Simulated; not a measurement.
# Liquid pyrrole at 300 K (150 atoms): a short ab initio trajectory, part 2 of 2

Wanted: a short trajectory of liquid pyrrole at 300 K (150 atoms) with its pair distributions.

Kohn-Sham DFT, LDA, PAW (set soft_2), plane waves.

The cell: 60 C, 15 N and 75 H. The network of contacts between molecules at the start is that of the classical potential that made the cell. The functional has no dispersion term. The density was typed from a rule of thumb and may lie off the real one at this temperature. The Brillouin zone is sampled at Γ only, in a cell whose shortest periodic width is 12 Å.

So far, density (g/cm³): step 3 (distances and neighbours late in the run) 0.97.

## Step 4: Single point at the last frame

The last frame is solved again with fuller output, to read the electronic structure of a thermally displaced geometry.

Input file input.yaml:

```yaml
crystal:
  lattice:
    - [11.98793, 0.0, 0.0]
    - [0.0, 11.98793, 0.0]
    - [0.0, 0.0, 11.98793]
  atoms:
    - { symbol: C, position: [0.38784, 0.45949, 0.29195] }
    - { symbol: C, position: [0.30103, 0.49438, 0.22021] }
    - { symbol: C, position: [0.2482, 0.58584, 0.26815] }
    - { symbol: "N", position: [0.30295, 0.60387, 0.36678] }
    - { symbol: C, position: [0.38431, 0.52628, 0.38328] }
    - { symbol: H, position: [0.45637, 0.40047, 0.27206] }
    - { symbol: H, position: [0.28495, 0.46042, 0.13887] }
    - { symbol: H, position: [0.18016, 0.6472, 0.25102] }
    - { symbol: H, position: [0.26893, 0.65943, 0.41796] }
    - { symbol: H, position: [0.428, 0.5408, 0.45915] }
    - { symbol: C, position: [0.61526, 0.13066, 0.84992] }
    - { symbol: C, position: [0.65676, 0.24378, 0.84643] }
    - { symbol: C, position: [0.76665, 0.23619, 0.81762] }
    - { symbol: "N", position: [0.79705, 0.12949, 0.79911] }
    - { symbol: C, position: [0.70596, 0.06097, 0.82494] }
    - { symbol: H, position: [0.52678, 0.1055, 0.8703] }
    - { symbol: H, position: [0.61424, 0.32443, 0.86546] }
    - { symbol: H, position: [0.83032, 0.29964, 0.80971] }
    - { symbol: H, position: [0.88171, 0.10313, 0.77774] }
    - { symbol: H, position: [0.7138, 0.97425, 0.81978] }
    - { symbol: C, position: [0.95136, 0.96346, 0.66621] }
    - { symbol: C, position: [0.99946, 0.0683, 0.63285] }
    - { symbol: C, position: [0.08067, 0.0931, 0.70948] }
    - { symbol: "N", position: [0.08415, 0.00983, 0.78871] }
    - { symbol: C, position: [0.01105, 0.9238, 0.75631] }
    - { symbol: H, position: [0.88974, 0.91503, 0.62564] }
    - { symbol: H, position: [0.96771, 0.12607, 0.56747] }
    - { symbol: H, position: [0.1387, 0.16476, 0.71276] }
    - { symbol: H, position: [0.14649, 0.00496, 0.84878] }
    - { symbol: H, position: [0.0052, 0.85411, 0.81246] }
    - { symbol: C, position: [0.70642, 0.69084, 0.66813] }
    - { symbol: C, position: [0.69715, 0.77319, 0.75244] }
    [... 112 atom lines left out ...]
    - { symbol: C, position: [0.30327, 0.16229, 0.464] }
    - { symbol: H, position: [0.14817, 0.0696, 0.46867] }
    - { symbol: H, position: [0.20839, 0.98694, 0.27794] }
    - { symbol: H, position: [0.40476, 0.09867, 0.21951] }
    - { symbol: H, position: [0.45871, 0.20611, 0.3987] }
    - { symbol: H, position: [0.31452, 0.2219, 0.53473] }
kpoints:
  mp_grid: { grid: [1, 1, 1] }
hamiltonian:
  xc: lda
scf:
  occupations: { method: gaussian, width: 0.025 }
output:
  forces: true
  stress: true
  populations: true
  dos:
    method: { smearing: { sigma: 0.15 } }
    de: 0.1
    projected: { site_lists: { C: [C], H: [H], "N": ["N"] } }
  eigenvalues: true
  write_density: true
  write_potential: true
  volumetric_format: npy
```

Command:

```bash
> dft run input.yaml --threads 4 --pin off --max-ram 8192MiB --backend cpu --events-out ev --progress --plain --runs-dir out
```

What it wrote:

```text
[...]
Crystal: 150 atoms, lattice volume = 1722.791 Å³
Basis set: ecut = 420 eV, 33641 PW (Γ)
Bands: 345, of which v1, the nominal top of the filled ones, is band 195 counted from 1 (194 counted from 0)
Symmetry: 1 space group operations
[...]
k-points: 1
[...]
SCF iter   1: F=—  HF=-21352.109199 eV  |F-HF|=—  |Δ(HF+E_count)|=         —  Δρ=1.11e-2  dr2=2.04e0  ethr=1.77e-3  ⟨swp⟩=6.0  Hψ=1595  notcnv=0  defer=55
[...]
SCF iter  10: F=-21351.425738 eV  HF=-21351.425738 eV  |F-HF|=5.22e-8  |Δ(HF+E_count)|=   4.86e-7  Δρ=1.18e-6  dr2=4.05e-8  ethr=2.56e-11  ⟨swp⟩=20.0  Hψ=2888  notcnv=0
SCF 1 converged in 10 iterations: F = -21351.425738 eV  dr2 = 4.05e-8
[...]
SCF converged after 10 iterations
Free energy (F): -21351.425738 eV
[...]
Internal energy: -21351.425738 eV  (E = F + TS)
E sigma→0 (E₀):  -21351.425738 eV
Fermi energy:    1.635175 eV
[...]
--- Forces (eV/Å), atoms counted from 1 ---
  atom   1  C      0.62391518    -0.62532747    -0.60235561
  atom   2  C     -0.22800313     0.59660930    -0.13844198
  atom   3  C      0.64418463     0.16083336     0.58852329
  atom   4  N     -0.63948591    -1.01202662    -1.66232028
  atom   5  C     -0.88239176     1.59615913     0.30499919
  atom   6  H     -0.71017723     0.17648868     0.20142016
  atom   7  H     -0.17324715    -0.22577854    -0.52923231
  atom   8  H      0.46426690    -0.82231543    -0.36235925
  atom   9  H     -0.02102984     0.88138177     1.44828706
  atom  10  H      0.97219143    -0.50933852     0.65774610
  atom  11  C      0.26955622     0.10148414     0.13248983
  atom  12  C     -0.70388100    -0.29712396     0.24746660
  atom  13  C      0.87827955     0.22033275    -0.30034665
  atom  14  N      0.32830802    -1.28887514     0.70127910
[...]
atom 149  H     -0.34252692    -0.26194195    -0.77016248
  atom 150  H     -0.30639196    -0.81778811    -0.37215185
  max |Σ_I F_I| component: 7.56e-5 eV/Å
--- Stress (GPa, compression-positive) ---
       -0.593219      -0.079735       0.216412
       -0.079735      -0.662415       0.304453
        0.216412       0.304453      -0.752974
  P = ⅓ Tr σ = -0.6695 GPa (-6.695 kbar)
--- Band table (eV) ---
[...]
--- Löwdin populations: 150 sites ---
  site symbol       q [e]
     0      C      4.2051
     1      C      4.2368
     2      C      4.1192
[...]
149      H      0.8067
  spilling = 0.011744 (of n_electrons = 390.000000)
```

Wall time 22 s (4 threads of Arm Neoverse V2, shared host); peak memory 1.8 GiB; 83 s of CPU time.

Numbers from this run:

```yaml
free_energy: -21351.4257 eV
free_energy_per_atom: -142.3428 eV/atom
scf_cycles: 10
pressure: -0.6695 GPa
r_m_s_force_component: 0.961 eV/Å
longest_force: 4.5 eV/Å
fermi_energy: 1.635 eV
spacing_of_highest_filled_and_lowest_empty_level: 3.661 eV
spilling_of_the_projection: 0.01174
```

Length of the force by element:

| element | coordination | atoms | mean length of the force (eV/Å) | spread | least | most |
| --- | --- | --- | --- | --- | --- | --- |
| C | all | 60 | 1.84 | 0.927 | 0.304 | 4.50 |
| H | all | 75 | 0.994 | 0.506 | 0.182 | 2.62 |
| N | all | 15 | 2.04 | 0.620 | 1.13 | 3.29 |

Löwdin charges by element (they lack the spilled electrons, 0.031 e an atom on average):

| element | coordination | atoms | mean charge (e) | spread | least | most |
| --- | --- | --- | --- | --- | --- | --- |
| C | all | 60 | -0.168 | 0.0562 | -0.251 | -0.0808 |
| H | all | 75 | 0.226 | 0.0513 | 0.158 | 0.338 |
| N | all | 15 | -0.152 | 0.0132 | -0.175 | -0.12 |

Density of states as counts of states in windows of 1 eV (from the Fermi level), total and the larger projections:

| from (eV) | to (eV) | total | C p | H s | N p | C s |
| --- | --- | --- | --- | --- | --- | --- |
| -18 | -17 | 0.0 | 0.0 | 0.0 | 0.0 | 0.0 |
| -17 | -16 | 14.5 | 3.7 | 1.6 | 0.9 | 5.9 |
| -16 | -15 | 19.2 | 4.4 | 2.1 | 1.8 | 8.5 |
| -15 | -14 | 26.3 | 3.2 | 3.1 | 5.5 | 14.1 |
| -14 | -12 | 0.0 | 0.0 | 0.0 | 0.0 | 0.0 |
| -12 | -11 | 35.8 | 10.9 | 7.4 | 9.8 | 6.7 |
| -11 | -10 | 46.1 | 19.8 | 9.7 | 6.2 | 9.1 |
| -10 | -9 | 8.2 | 3.9 | 2.1 | 0.2 | 1.6 |
| -9 | -8 | 4.5 | 2.6 | 0.7 | 1.0 | 0.0 |
| -8 | -7 | 53.2 | 29.0 | 9.9 | 12.7 | 0.8 |
| -7 | -6 | 72.6 | 45.5 | 14.6 | 10.2 | 1.4 |
| -6 | -5 | 19.7 | 14.4 | 4.2 | 0.5 | 0.2 |
| -5 | -4 | 0.0 | 0.0 | 0.0 | 0.0 | 0.0 |
| -4 | -3 | 23.0 | 15.7 | 0.1 | 7.0 | 0.1 |
| -3 | -2 | 33.5 | 30.1 | 0.1 | 3.0 | 0.1 |
| -2 | -1 | 3.5 | 3.3 | 0.0 | 0.1 | 0.0 |
| -1 | 1 | 0.0 | 0.0 | 0.0 | 0.0 | 0.0 |
| 1 | 2 | 2.3 | 0.5 | 0.9 | 0.1 | 0.2 |
| 2 | 3 | 41.7 | 20.4 | 5.4 | 5.0 | 1.8 |
| 3 | 4 | 49.3 | 21.8 | 8.1 | 1.6 | 2.7 |
| 4 | 5 | 35.5 | 8.0 | 8.0 | 0.7 | 2.8 |

Between -23 and -18 eV lie 30 more states.

The levels nearest the highest filled one (over half full), pooled over k-points and spins:

| level less the highest filled one (eV) | occupation |
| --- | --- |
| -0.513 | 2 |
| -0.490 | 2 |
| -0.378 | 2 |
| -0.309 | 2 |
| -0.184 | 2 |
| 0 | 2 |
| 3.66 | 0 |
| 3.89 | 0 |
| 3.98 | 0 |
| 4.02 | 0 |
| 4.08 | 0 |
| 4.14 | 0 |

Electrostatic potential energy in the bc plane at fractional x = 0.026, with atoms of C and H and N within 0.2 Å of it. With pseudopotentials it is smooth inside the atoms' cores, unlike the true potential.

Values in eV, 13 rows by 16 columns, each cell a mean:
```
  5   4   4   5   4  -4 -37 -26  -7 -39 -29  -8   3   4   5   5
  4   5   5   4   2 -18 -18 -18 -39 -11  -4  -4   3   1   2   4
 -6   2   4   4   4   3   4   1  -6   2   4   4   3 -10 -23 -18
 -5 -11   0   4   4   5   5   4   3   4   5   5   5   2 -24 -21
-17 -35  -1   3   3   4   5   5   5   5   5   5   5   5   3   0
 -1  -6   1  -3 -22 -24  -3   3   5   5   5   5   5   4   5   5
  5   4   4   3  -9 -38 -11  -2   1   5   5   5   5   5   5   5
  5   5   5   4   3  -8 -16 -37  -8   4   5   5   4   4   5   5
  5   5   4   4   4   4  -2 -21  -3   3   1  -6  -8   2   2   3
  3   4   0  -8   2   4   4   3   3   3   2  -3 -20 -22 -19  -9
 -1   3 -17 -47  -4   3   2   3   3  -2   2   3 -19 -25  -4 -11
  4  -5 -41 -15   3   1 -14  -9  -9 -27  -3   4  -1   1   4   3
  5   0 -15  -1   5   2 -23 -46 -31 -39  -2   4   4   4   5   5
```
Columns run along b (12.0 Å; values clipped at the 3rd and 97th percentile), rows up along c (12.0 Å). Atoms in or near the plane, at fractional coordinates: C at (0.92, 0.76), C at (0.15, 0.09), C at (0.20, 0.19), C at (0.46, 0.39), C at (0.33, 0.52), H at (0.26, 0.56), C at (0.61, 0.95), C at (0.56, 0.05), N at (0.45, 0.04), C at (0.42, 0.93), H at (0.69, 0.92), H at (0.60, 0.13), H at (0.34, 0.89).

Valence density in the bc plane at fractional x = 0.026, with atoms of C and H and N within 0.2 Å of it. It is the smooth field of the valence electrons, not physical close to the nuclei.

Ten even steps from '0' (0.0 e/Å³) to '9' (3.3 e/Å³), each cell a mean:
```
0000000000001355212464310000000000
0000000000024555322455442000000000
0000000000034434444322111000000000
1000000000001011233210000000011000
3210000000000000122100000000133333
2211000000000000000000000000024554
1123200000000000000000000000012432
1245200000000000000000000000001121
2354200000000000000000000000000001
1233100011111000000000000000000000
0001000025544210000000000000000000
0000000013455311000000000000000000
0000000001244211221000000000000000
0000000000134334531000000000000000
0000000000012345531000000000000000
0000000000000123320000011211000000
0000000000000000100000112332111210
0000001100000000000000001244334531
0000024421000000000000000135443432
0000135531000000000000000135411111
0001255420000000000232000012100000
0002454200000233212442000000000000
0001342100000389855542000000000000
0000110000000389744663100000000000
```
Columns run along b (12.0 Å), rows up along c (12.0 Å). Atoms in or near the plane, at fractional coordinates: C at (0.92, 0.76), C at (0.15, 0.09), C at (0.20, 0.19), C at (0.46, 0.39), C at (0.33, 0.52), H at (0.26, 0.56), C at (0.61, 0.95), C at (0.56, 0.05), N at (0.45, 0.04), C at (0.42, 0.93), H at (0.69, 0.92), H at (0.60, 0.13), H at (0.34, 0.89).

Mean Löwdin charges: C -0.17, H +0.23, N -0.15 e (they miss 1.2 % of the electrons, so they add up to more than the cell's charge). The largest share in the top eV of filled states is C p (94 % of the projected weight), and in the lowest eV of empty states C p (60 % of the projected weight).

Local excerpt of 10 atoms (numbers count through the whole input) about C135, which bears the longest force; x, y, z are measured from there.

| atom | x | y | z | distance (Å) | bonds | Löwdin charge (e) | Fx | Fy | Fz (eV/Å) |
| --- | --- | --- | --- | --- | --- | --- | --- | --- | --- |
| C135 | 0.00 | 0.00 | 0.00 | 0.00 | 3 | -0.15 | -0.99 | 4.08 | -1.63 |
| H140 | -0.05 | -0.93 | -0.44 | 1.03 | 1 | 0.23 | 0.06 | -2.58 | -0.41 |
| N134 | 0.18 | 0.35 | 1.27 | 1.33 | 3 | -0.15 | 0.42 | 0.61 | 2.41 |
| C131 | -0.26 | 1.21 | -0.73 | 1.44 | 3 | -0.25 | 1.03 | -0.52 | 0.47 |
| H139 | 0.39 | -0.30 | 2.12 | 2.17 | 1 | 0.32 | -0.57 | 0.93 | -1.72 |
| C133 | 0.08 | 1.74 | 1.39 | 2.23 | 3 | -0.08 | 1.10 | -1.35 | 2.55 |
| H136 | -0.47 | 1.32 | -1.83 | 2.30 | 1 | 0.19 | 0.25 | -0.32 | 0.90 |
| C132 | -0.09 | 2.31 | 0.20 | 2.32 | 3 | -0.21 | -0.73 | -1.28 | -2.69 |
| H99 | 2.22 | 1.12 | -0.38 | 2.52 | 1 | 0.33 | 1.47 | 0.14 | -0.29 |
| H87 | -2.41 | 0.46 | 0.95 | 2.63 | 1 | 0.19 | 0.79 | -0.63 | -0.79 |

The column of bonds counts only the pairs H-C within 1.34 Å, H-N within 1.27 Å, C-C within 1.82 Å, C-N within 1.79 Å; other neighbours, such as metal atoms beside each other in a compound, aren't counted, and periodic images can show an atom twice.

## Step 5: Summary of results

| Property | Result |
| --- | --- |
| mean temperature, second half | 291 K |
| temperature swing, second half | 17.29 K |
| slope of the conserved energy against time, by least squares | -0.0069 meV/atom/ps |
| free energy per atom | -142.3428 eV/atom |
| pressure | -0.6695 GPa |
| r.m.s. force component | 0.961 eV/Å |
| gap (highest filled to lowest empty level) | 3.661 eV |
| wall time of the 2 DFT runs | 24 min |

**Reading.** Over the second half of 114 fs the temperature averages 291 K with swings of 17 K r.m.s. The conserved energy stays within 0.075 meV/atom, peak to peak. The run spans 0.11 ps, too short for its means to be equilibrium values. Counting bonds as in the table, all C atoms have 3, all H atoms have 1 and all N atoms have 3 bonded neighbours. Between filled and empty levels lie 3.66 eV (at Γ alone); a local or semilocal functional tends to put such gaps too low. In a disordered cell it changes from sample to sample and from frame to frame.

Caveats: The network of contacts between molecules at the start is that of the classical potential that made the cell; DFT moved the atoms only locally, and no bond changed. The pressure of a single frame lacks the kinetic term, about 0.35 GPa here.

[Logs are printed without paths, hosts, clocks, repeated set-up lines and the standing remarks that a program may print on its own settings, such as how far it seeks lower states.]

[Hosts, paths, dates, database ids (printed as entryN), source tags and the programs' standing remarks are cut or masked in the printed files.]
